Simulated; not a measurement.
**Li2CaSiS2O2: complex band structure**

Aim: relax a made-up compound, Li2CaSiS2O2, and see how good a tunnel barrier it would be. It is built by putting S for part of the O in the Li2CaSiO4 structure of space group I-42m, with the volume rescaled by atomic radii. The parent structure comes from the Materials Project.

Main program and level: unnamed code; PBE DFT, plane waves, PAW files, in the first sound run; inputs show where later runs differ.

The structure was built from a prototype and need not be the compound's stable phase.

### Step 1. Starting point

Symmetry: C2, No. 5, monoclinic system. Conventional cell: a = 8.752 Å, b = 5.296 Å, c = 5.296 Å, α = 90.00°, β = 127.24°, γ = 90.00°. Nearest to Li lie 2 S at 2.07 Å and 2 O at 2.07 Å. Nearest to Ca lie 4 S at 2.51 to 2.89 Å and 4 O at 2.51 to 2.89 Å. Si has 2 S at 1.74 Å and 2 O at 1.74 Å nearest. O has 1 Si at 1.74 Å and 2 Li at 2.07 Å and 2 Ca at 2.51 to 2.89 Å nearest. Nearest to S lie 1 Si at 1.74 Å and 2 Li at 2.07 Å and 2 Ca at 2.51 to 2.89 Å. It derives from Li2CaSiO4. S for part of the O in the Li2CaSiO4 structure of space group I-42m. Farther neighbours and most contacts between anions are not listed.

Coordinates:

```cif
data_structure
_symmetry_space_group_name_H-M 'P 1'
_symmetry_Int_Tables_number 1
_cell_length_a 5.1150
_cell_length_b 5.1150
_cell_length_c 5.1150
_cell_angle_alpha 117.641
_cell_angle_beta 117.641
_cell_angle_gamma 94.138
_cell_volume 97.72
loop_
_atom_site_label
_atom_site_type_symbol
_atom_site_fract_x
_atom_site_fract_y
_atom_site_fract_z
_atom_site_occupancy
Li1 Li 0.25000 0.75000 0.50000 1
Li2 Li 0.75000 0.25000 0.50000 1
Ca3 Ca 0.50000 0.50000 0.00000 1
Si4 Si 0.00000 0.00000 0.00000 1
O5 O 0.94792 0.33160 0.00000 1
S6 S 0.33160 0.94792 0.00000 1
O7 O 0.66840 0.66840 0.61632 1
S8 S 0.05208 0.05208 0.38368 1
```

### Step 2. Relaxing the new crystal

The substituted atoms don't fit the parent's cell, so cell and atoms relax together. A small smearing keeps the run stable in case the gap closes on the way.

The input, input.yaml:

```yaml
crystal:
  lattice:
    - [-2.6481314146, 2.6481314146, 3.48389462]
    - [2.6481314146, -2.6481314146, 3.48389462]
    - [2.6481314146, 2.6481314146, -3.48389462]
  atoms:
    - { symbol: Li, position: [0.25, 0.75, 0.5] }
    - { symbol: Li, position: [0.75, 0.25, 0.5] }
    - { symbol: Ca, position: [0.5, 0.5, 0.0] }
    - { symbol: Si, position: [0.0, 0.0, 0.0] }
    - { symbol: O, position: [0.947925, 0.331602, 0.0] }
    - { symbol: S, position: [0.331602, 0.947925, 0.0] }
    - { symbol: O, position: [0.668398, 0.668398, 0.616323] }
    - { symbol: S, position: [0.052075, 0.052075, 0.383677] }
kpoints:
  mp_grid: { grid: [6, 6, 6] }
scf:
  occupations: { method: gaussian, width: 0.03 }
hamiltonian:
  xc: pbe
output:
  forces: true
  stress: true
relax:
  f_tol: 0.02
  max_steps: 60
  cell: {}
```

The run is started by

```sh
dft run input.yaml --threads 2 --pin off --max-ram 4096MiB --backend cpu --events-out ev --progress --plain --runs-dir out
```

Numbers of over 12 decimals in the logs are rounded to 6 here.

Output:

```text
Engine: dft, aarch64-unknown-linux-gnu
Pseudopotentials: kind: paw
Pseudopotential: Li, paw, valence charge 3, recommended cutoff 420 eV (normal), Li.paw
Pseudopotential: Ca, paw, valence charge 10, recommended cutoff 420 eV (normal), Ca.paw
Pseudopotential: Si, paw, valence charge 4, recommended cutoff 420 eV (normal), Si.paw
Pseudopotential: O, paw, valence charge 6, recommended cutoff 420 eV (normal), O.paw
Pseudopotential: S, paw, valence charge 6, recommended cutoff 420 eV (normal), S.paw
Functional definition: PBE
  parameter kappa = 0.804
  parameter beta = 0.066725
  exchange = pbe_x(kappa = kappa, mu = beta*pi^2/3)
  correlation = pbe_c(beta = beta)
Crystal: 8 atoms, lattice volume = 97.725 Å³
Basis set: ecut = 420 eV, 1931 PW (Γ), exchange–correlation on 72×72×72 points (8 copies of the dense FFT grid, shifted against one another)
Bands: 30, of which v1, the nominal top of the filled ones, is band 22 counted from 1 (21 counted from 0)
Symmetry: 2 space group operations
Space group: C2 (ITA 5), of the structure as read, at distance tolerance 4.6e-5 Å
k-points: 68 of 216 (time reversal used)
Non-local potential: Li, projectors of the file, l = 0: 3, l = 1: 2, l = 2: 1
Non-local potential: Ca, projectors of the file, l = 0: 3, l = 1: 2, l = 2: 2
Non-local potential: Si, projectors of the file, l = 0: 2, l = 1: 2, l = 2: 2
Non-local potential: O, projectors of the file, l = 0: 2, l = 1: 2, l = 2: 1
Non-local potential: S, projectors of the file, l = 0: 2, l = 1: 2, l = 2: 2
PAW form: soft (Blöchl's): semilocal exchange-correlation on the pseudo side does not see the compensation charge
PAW one-centre angular grid: Li, 110 points (default); XC on 64 Gauss nodes
PAW one-centre angular grid: Ca, 110 points (default); XC on 64 Gauss nodes
PAW one-centre angular grid: Si, 110 points (default); XC on 64 Gauss nodes
PAW one-centre angular grid: O, 110 points (default); XC on 64 Gauss nodes
PAW one-centre angular grid: S, 110 points (default); XC on 64 Gauss nodes
Initial density: superposition of atomic densities (neutral atoms: chi_scale 0, normalization atom), corrected by the library's trained network
Initial wavefunctions: pseudopotential atomic-orbital guess
Functional: x = pbe(κ = 0.804, μ = 0.219515), c = pbe(β = 0.066725)
SCF iter   1: F=—  HF=-5805.217991 eV  |F-HF|=—  |Δ(HF+E_count)|=         —  Δρ=2.69e-3  dr2=9.62e-3  ethr=1.77e-3  ⟨swp⟩=9.7  Hψ=12448  notcnv=0  defer=16
preconditioner: auto → Resta (q_TF=auto, 2.389 Å⁻¹)  ε∞=3.7  [insulator: Δε(μ)=3.843 eV  Ē_g=14.201 eV  σ=0.030 eV  W_gap=1.00  n_scr=18 (ndim 8)  ℏωp=23.2 eV  f_vac=0.000  D(μ)=0.00/eV (n_scr^D=0)  ε∞_Penn≈3.7]
SCF iter   2: F=—  HF=-5805.213473 eV  |F-HF|=—  |Δ(HF+E_count)|=   4.52e-3  Δρ=1.46e-3  dr2=2.78e-3  ethr=2.19e-5  ⟨swp⟩=2.0  Hψ=3691  notcnv=0  defer=189
SCF iter   3: F=—  HF=-5805.211647 eV  |F-HF|=—  |Δ(HF+E_count)|=   1.83e-3  Δρ=7.13e-4  dr2=5.91e-4  ethr=6.32e-6  ⟨swp⟩=2.5  Hψ=2674  notcnv=0  defer=189
SCF iter   4: F=—  HF=-5805.211898 eV  |F-HF|=—  |Δ(HF+E_count)|=   2.51e-4  Δρ=1.64e-4  dr2=3.45e-5  ethr=1.34e-6  ⟨swp⟩=2.0  Hψ=2667  notcnv=0  defer=189
SCF iter   5: F=—  HF=-5805.211881 eV  |F-HF|=—  |Δ(HF+E_count)|=   1.76e-5  Δρ=1.60e-4  dr2=2.00e-5  ethr=7.84e-8  ⟨swp⟩=2.0  Hψ=2939  notcnv=0  defer=189
SCF iter   6: F=—  HF=-5805.211876 eV  |F-HF|=—  |Δ(HF+E_count)|=   4.31e-6  Δρ=3.13e-5  dr2=1.22e-6  ethr=4.53e-8  ⟨swp⟩=2.0  Hψ=2932  notcnv=0  defer=189
SCF iter   7: F=-5805.211876 eV  HF=-5805.211876 eV  |F-HF|=6.22e-9  |Δ(HF+E_count)|=   1.70e-7  Δρ=4.12e-6  dr2=1.64e-8  ethr=2.27e-10  ⟨swp⟩=3.0  Hψ=7770  notcnv=0
SCF 1 converged in 7 iterations: F = -5805.211876 eV  dr2 = 1.64e-8
  greatest PAW one-centre occupation: 1.000 electrons in one spin orbital (limit 2), on the Li atom at site 1 (counted from 0), in its partial waves of l = 0
relax step   1: F+E_penalty+E_count = -5805.21187643 eV  Δ(F+E_penalty+E_count) = +0.000e0 eV  max|allowed force component| = 1.804e1 eV/Å  Δτ_max = 0.0000 Å  P = +40.823 GPa  Ω = 97.725 Å³  (7 SCF iters, dr2 threshold 1.00e-7 eV, accepted)
Crystal: 8 atoms, lattice volume = 108.139 Å³
Basis set: ecut = 420 eV, 2091 PW (Γ), exchange–correlation on 72×72×72 points (8 copies of the dense FFT grid, shifted against one another)
Initial density: handed on by an earlier stage of this run
Initial wavefunctions: those handed on with the density
iter 1 solved again at ethr=2.35e-3 eV; its pass at ethr=3.10e-3 eV (dr2=1.03e0 eV) is discarded
SCF iter   1: F=—  HF=-5810.768394 eV  |F-HF|=—  |Δ(HF+E_count)|=         —  Δρ=2.62e-2  dr2=1.04e0  ethr=2.35e-3  ⟨swp⟩=1.2  Hψ=12890  notcnv=0
preconditioner: auto → Resta (q_TF=auto, 2.349 Å⁻¹)  ε∞=3.5  [insulator: Δε(μ)=3.737 eV  Ē_g=13.904 eV  σ=0.030 eV  W_gap=1.00  n_scr=18 (ndim 8)  ℏωp=22.0 eV  f_vac=0.000  D(μ)=0.00/eV (n_scr^D=0)  ε∞_Penn≈3.5]
SCF iter   2: F=—  HF=-5810.473125 eV  |F-HF|=—  |Δ(HF+E_count)|=   2.95e-1  Δρ=1.14e-2  dr2=1.52e-1  ethr=2.35e-3  ⟨swp⟩=3.0  Hψ=3744  notcnv=0  defer=1
SCF iter   3: F=—  HF=-5810.433336 eV  |F-HF|=—  |Δ(HF+E_count)|=   3.98e-2  Δρ=5.06e-3  dr2=2.57e-2  ethr=3.45e-4  ⟨swp⟩=2.7  Hψ=3778  notcnv=0  defer=184
SCF iter   4: F=—  HF=-5810.428678 eV  |F-HF|=—  |Δ(HF+E_count)|=   4.66e-3  Δρ=1.53e-3  dr2=2.52e-3  ethr=5.85e-5  ⟨swp⟩=2.1  Hψ=3198  notcnv=0  defer=190
SCF iter   5: F=—  HF=-5810.428698 eV  |F-HF|=—  |Δ(HF+E_count)|=   2.05e-5  Δρ=3.20e-4  dr2=1.23e-4  ethr=5.72e-6  ⟨swp⟩=2.2  Hψ=2791  notcnv=0  defer=190
SCF iter   6: F=—  HF=-5810.428777 eV  |F-HF|=—  |Δ(HF+E_count)|=   7.85e-5  Δρ=7.74e-5  dr2=8.03e-6  ethr=2.79e-7  ⟨swp⟩=2.2  Hψ=2896  notcnv=0  defer=190
SCF iter   7: F=-5810.428783 eV  HF=-5810.428783 eV  |F-HF|=3.53e-7  |Δ(HF+E_count)|=   5.79e-6  Δρ=1.57e-5  dr2=2.96e-7  ethr=1.82e-9  ⟨swp⟩=5.0  Hψ=7447  notcnv=0
SCF 2 converged in 7 iterations: F = -5810.428783 eV  dr2 = 2.96e-7
relax step   2: F+E_penalty+E_count = -5810.42878295 eV  Δ(F+E_penalty+E_count) = -5.217e0 eV  max|allowed force component| = 5.313e0 eV/Å  Δτ_max = 0.1809 Å  P = +10.765 GPa  Ω = 108.139 Å³  energy of the carried Pulay correction = -1.543e-2 eV  (7 SCF iters, dr2 threshold 8.00e-7 eV, accepted)
Crystal: 8 atoms, lattice volume = 117.324 Å³
Basis set: ecut = 420 eV, 2289 PW (Γ), exchange–correlation on 72×72×72 points (8 copies of the dense FFT grid, shifted against one another)
iter 1 solved again at ethr=6.63e-4 eV; its pass at ethr=3.10e-3 eV (dr2=2.92e-1 eV) is discarded
SCF iter   1: F=—  HF=-5811.630115 eV  |F-HF|=—  |Δ(HF+E_count)|=         —  Δρ=1.52e-2  dr2=2.92e-1  ethr=6.63e-4  ⟨swp⟩=1.2  Hψ=13662  notcnv=0
[...]
relax step   9: F+E_penalty+E_count = -5811.88756303 eV  Δ(F+E_penalty+E_count) = -5.763e-6 eV  max|allowed force component| = 2.611e-2 eV/Å  Δτ_max = 0.0056 Å  P = -0.005 GPa  Ω = 120.277 Å³  energy of the carried Pulay correction = -3.157e-2 eV  (5 SCF iters, dr2 threshold 3.20e-8 eV, rejected (line search))
relax step  10: F+E_penalty+E_count = -5811.88763909 eV  Δ(F+E_penalty+E_count) = -8.182e-5 eV  max|allowed force component| = 8.732e-4 eV/Å  Δτ_max = 0.0024 Å  P = -0.000 GPa  Ω = 120.282 Å³  energy of the carried Pulay correction = -3.157e-2 eV  (7 SCF iters, accepted)
relax step  11: F+E_penalty+E_count = -5812.02783486 eV  Δ(F+E_penalty+E_count) = -1.402e-1 eV  max|allowed force component| = 5.514e-3 eV/Å  Δτ_max = 0.0000 Å  P = +1.417 GPa  Ω = 120.282 Å³  stress off target by 2.54e0 GPa  SCF on the basis re-selected at this cell (its energy is not comparable with the rows above)  (8 SCF iters)
relax step  12: F+E_penalty+E_count = -5812.04952465 eV  Δ(F+E_penalty+E_count) = -2.169e-2 eV  max|allowed force component| = 4.929e-2 eV/Å  Δτ_max = 0.0171 Å  P = -0.047 GPa  Ω = 123.302 Å³  energy of the carried Pulay correction = -4.202e-3 eV  (6 SCF iters, dr2 threshold 8.00e-7 eV, accepted)
relax step  13: F+E_penalty+E_count = -5812.05760246 eV  Δ(F+E_penalty+E_count) = -8.078e-3 eV  max|allowed force component| = 3.547e-2 eV/Å  Δτ_max = 0.0149 Å  P = -0.033 GPa  Ω = 123.862 Å³  energy of the carried Pulay correction = -5.181e-3 eV  (6 SCF iters, dr2 threshold 8.00e-7 eV, accepted)
relax step  14: F+E_penalty+E_count = -5812.05826148 eV  Δ(F+E_penalty+E_count) = -6.590e-4 eV  max|allowed force component| = 2.157e-2 eV/Å  Δτ_max = 0.0116 Å  P = -0.055 GPa  Ω = 124.127 Å³  energy of the carried Pulay correction = -5.621e-3 eV  (6 SCF iters, dr2 threshold 1.22e-7 eV, accepted)
relax step  15: F+E_penalty+E_count = -5812.05839602 eV  Δ(F+E_penalty+E_count) = -1.345e-4 eV  max|allowed force component| = 1.214e-2 eV/Å  Δτ_max = 0.0030 Å  P = -0.003 GPa  Ω = 124.133 Å³  energy of the carried Pulay correction = -5.637e-3 eV  (5 SCF iters, dr2 threshold 3.99e-8 eV, accepted)
relax step  16: F+E_penalty+E_count = -5812.06746258 eV  Δ(F+E_penalty+E_count) = -9.067e-3 eV  max|allowed force component| = 1.338e-2 eV/Å  Δτ_max = 0.0000 Å  P = +0.049 GPa  Ω = 124.133 Å³  stress off target by 1.96e-1 GPa  SCF on the basis re-selected at this cell (its energy is not comparable with the rows above)  (7 SCF iters)
relax step  17: F+E_penalty+E_count = -5812.06782279 eV  Δ(F+E_penalty+E_count) = -3.602e-4 eV  max|allowed force component| = 1.102e-2 eV/Å  Δτ_max = 0.0050 Å  P = +0.055 GPa  Ω = 124.329 Å³  energy of the carried Pulay correction = -2.654e-4 eV  (6 SCF iters, dr2 threshold 9.61e-8 eV, accepted)
relax step  18: F+E_penalty+E_count = -5812.06776587 eV  Δ(F+E_penalty+E_count) = +5.691e-5 eV  max|allowed force component| = 3.901e-3 eV/Å  Δτ_max = 0.0030 Å  P = +0.011 GPa  Ω = 124.410 Å³  energy of the carried Pulay correction = -3.716e-4 eV  (4 SCF iters, dr2 threshold 1.25e-8 eV, accepted)
iter 1 solved again at ethr=2.26e-6 eV; its pass at ethr=3.10e-3 eV (dr2=9.95e-4 eV) is discarded
SCF iter   1: F=—  HF=-5812.068180 eV  |F-HF|=—  |Δ(HF+E_count)|=         —  Δρ=5.78e-5  dr2=3.02e-7  ethr=2.26e-6  ⟨swp⟩=2.9  Hψ=16511  notcnv=0
eigensolver tolerance schedule: the retry pair's looser diagonalisation over-reported the residual by 3297.93 of it (diagonalisation noise at an unbounded share of the residual, at the tolerance the schedule requests for it); recorded, not acted on — ethr = c·dr2/N_el stays at c = 1.0e-1
preconditioner: auto → Resta (q_TF=auto, 2.294 Å⁻¹)  ε∞=3.8  [insulator: Δε(μ)=3.659 eV  Ē_g=11.256 eV  σ=0.030 eV  W_gap=1.00  n_scr=20 (ndim 8)  ℏωp=18.8 eV  f_vac=0.002  D(μ)=0.00/eV (n_scr^D=0)  ε∞_Penn≈3.8]
SCF iter   2: F=—  HF=-5812.068231 eV  |F-HF|=—  |Δ(HF+E_count)|=   5.11e-5  Δρ=2.94e-5  dr2=9.01e-8  ethr=6.86e-10  ⟨swp⟩=3.0  Hψ=3989  notcnv=0
SCF iter   3: F=—  HF=-5812.068243 eV  |F-HF|=—  |Δ(HF+E_count)|=   1.20e-5  Δρ=9.24e-6  dr2=9.95e-9  ethr=2.05e-10  ⟨swp⟩=2.0  Hψ=3004  notcnv=0
SCF iter   4: F=—  HF=-5812.068244 eV  |F-HF|=—  |Δ(HF+E_count)|=   1.21e-6  Δρ=1.08e-6  dr2=1.77e-9  ethr=2.26e-11  ⟨swp⟩=2.0  Hψ=3128  notcnv=0
SCF iter   5: F=—  HF=-5812.068244 eV  |F-HF|=—  |Δ(HF+E_count)|=  3.64e-12  Δρ=5.11e-7  dr2=3.76e-10  ethr=4.02e-12  ⟨swp⟩=2.0  Hψ=2695  notcnv=0
SCF iter   6: F=-5812.068244 eV  HF=-5812.068244 eV  |F-HF|=8.19e-12  |Δ(HF+E_count)|=  3.91e-10  Δρ=1.02e-7  dr2=2.19e-11  ethr=1.00e-12  ⟨swp⟩=3.0  Hψ=8010  notcnv=0
SCF 19 converged in 6 iterations: F = -5812.068244 eV  dr2 = 2.19e-11
relax step  19: F+E_penalty+E_count = -5812.06824413 eV  Δ(F+E_penalty+E_count) = -4.783e-4 eV  max|allowed force component| = 3.923e-3 eV/Å  Δτ_max = 0.0000 Å  P = +0.013 GPa  Ω = 124.410 Å³  stress off target by 4.56e-2 GPa  SCF on the basis re-selected at this cell (its energy is not comparable with the rows above)  (6 SCF iters)
basis re-selected at this cell: Δ(F+E_penalty+E_count) = -4.783e-4 eV, ΔP = +0.002 GPa vs the last step (what re-selecting the basis moved, of the pressure what is left beyond the Pulay correction that the steps carried, after the strain that the cell walked since its last selection, with what the two solves' SCF thresholds leave and, on support functions, any second-order correction that the steps lacked; it is no m [...]
SCF converged after 6 iterations
Free energy (F): -5812.068244 eV
Harris-Foulkes:  -5812.068244 eV  (|F-HF|=8.19e-12)
Internal energy: -5812.068244 eV  (E = F + TS)
E sigma→0 (E₀):  -5812.068244 eV
Fermi energy:    6.581361 eV
--- Per-component energies (eV) ---
  E_band       = -350.443127
  E_kinetic    = 936.925671
  E_local      = -2145.963883  (includes V_loc(G=0)·N_el)
  E_nonlocal   = 173.960206
  E_hartree    = 737.392448
  E_xc         = -560.936452
  E_vxc        = -615.652919  (∫ρ·V_xc dr)
  E_paw        = -2930.609726  (= ΣΔE_a)
  E_vpaw       = -174.502154  (= ΣTr[D̂ρ^β])
  E_aug_tail   = 0.005002  (compensation charges beyond the density's cutoff)
  E_ewald      = -2022.841510
  E_smearing   = -0.000000  (= −TS)
  E_closure    = -0.000000  (closes the sum)
  Σ components = -5812.068244   (vs F -5812.068244, Δ=0.00e0)
--- Forces (eV/Å), atoms counted from 1 ---
  atom   1  Li     0.00017176     0.00083668    -0.00054421
  atom   2  Li    -0.00017176     0.00083668     0.00054421
  atom   3  Ca     0.00000000     0.00121081     0.00000000
  atom   4  Si     0.00000000     0.00201136     0.00000000
  atom   5  O      0.00392312    -0.00200229     0.00221518
  atom   6  S      0.00090508    -0.00044593     0.00032452
  atom   7  O     -0.00392312    -0.00200229    -0.00221518
  atom   8  S     -0.00090508    -0.00044593    -0.00032452
  max |Σ_I F_I| component: 9.14e-7 eV/Å
--- Stress (GPa, compression-positive) ---
        0.019106      -0.000000       0.019475
       -0.000000      -0.010638       0.000000
        0.019468       0.000000       0.031303
  P = ⅓ Tr σ = 0.0133 GPa (0.133 kbar)
--- Relaxed structure (16 steps of the walk, 15 accepted, 3 SCFs on fresh bases) ---
  F+E_penalty+E_count = -5812.06824413 eV   max|allowed force component| = 3.923e-3 eV/Å   (the final SCF, on the basis selected at the relaxed cell)
  cell:  # Å, volume = 124.4096 Å³
    - [-3.052084, 2.724569, 4.286181]
    - [2.547623, -2.724569, 3.902736]
    - [3.052084, 2.724569, -4.286181]
  atoms:
    - { symbol: Li, position: [0.267058, 0.675328, 0.434781] }
    - { symbol: Li, position: [0.759454, 0.324672, 0.591730] }
    - { symbol: Ca, position: [0.585852, 0.500000, 0.085852] }
    - { symbol: Si, position: [-0.051010, -1.8394983952359315e-19, -0.051010] }
    - { symbol: O, position: [0.901804, 0.313960, -0.023577] }
    - { symbol: S, position: [0.326972, 0.936616, -0.015978] }
    - { symbol: O, position: [0.662464, 0.686040, 0.587845] }
    - { symbol: S, position: [0.047407, 0.063384, 0.390356] }
```

Elapsed: 2.7 min, on 2 threads of Arm Neoverse V2, shared host; peak memory 0.52 GiB; 5.4 min of CPU time.

The steps of the relaxation:

```tsv
step	energy less that of the first step (eV)	largest force component (eV/Å)	pressure (GPa)	volume (Å³)
1	0.0000	18.0385	40.82	97.72
2	-5.2169	5.3134	10.77	108.14
3	-6.3581	1.9926	2.14	117.32
4	-6.6138	0.5963	1.37	120.21
5	-6.6562	0.1807	0.01	121.00
6	-6.6723	0.0746	-0.05	120.23
7	-6.6749	0.0463	-0.15	120.37
8	-6.6757	0.0226	-0.02	120.30
9	-6.6757	0.0261	0.00	120.28
10	-6.6758	0.0009	0.00	120.28
11*	-6.8160	0.0055	1.42	120.28
12	-6.8376	0.0493	-0.05	123.30
13	-6.8457	0.0355	-0.03	123.86
14	-6.8464	0.0216	-0.06	124.13
15	-6.8465	0.0121	0.00	124.13
16*	-6.8556	0.0134	0.05	124.13
17	-6.8559	0.0110	0.05	124.33
18	-6.8559	0.0039	0.01	124.41
19*	-6.8564	0.0039	0.01	124.41
```

Relaxation steps marked * repeat the geometry before them on a plane-wave basis chosen anew for their cell, so energy and pressure can jump there. Relaxation step 9 was tried and not accepted.

Forces are held to the 2 operations that the run works with; a distortion that breaks them can't arise in this run.

```tsv
cell as run	before	after	change
a (Å)	5.115	5.925	+15.8 %
b (Å)	5.115	5.399	+5.5 %
c (Å)	5.115	5.925	+15.8 %
α (°)	117.64	120.79	+2.7 %
β (°)	117.64	125.25	+6.5 %
γ (°)	94.14	87.26	-7.3 %
volume (Å³/atom)	12.22	15.55	+27.3 %
```

The atoms that moved most (Å, as changes of fractional coordinates times the final cell):

```tsv
atom	dx	dy	dz	length
Ca3	0.000	0.468	0.000	0.468
Li2	0.441	0.072	-0.061	0.451
Li1	-0.441	0.072	0.061	0.451
Si4	0.000	-0.278	0.000	0.278
O7	-0.024	-0.142	0.165	0.219
O5	0.024	-0.142	-0.165	0.219
S8	0.063	-0.025	-0.005	0.068
S6	-0.063	-0.025	0.005	0.068
```

This step gave:

| Quantity | Value |
| --- | --- |
| free energy | -5812.0682 eV |
| Fermi energy | 6.581 eV |
| pressure | 0.01326 GPa |

The largest force component on a free atom ends at 0.0039 eV/Å.

(Part 1 of 3 ends here.)

[Logs are printed without paths, hosts, clocks, repeated set-up lines and the standing remarks that a program may print on its own settings, such as how far it seeks lower states.]

[Hosts, paths, dates, database ids (printed as entryN), source tags and the programs' standing remarks are cut or masked in the printed files.]
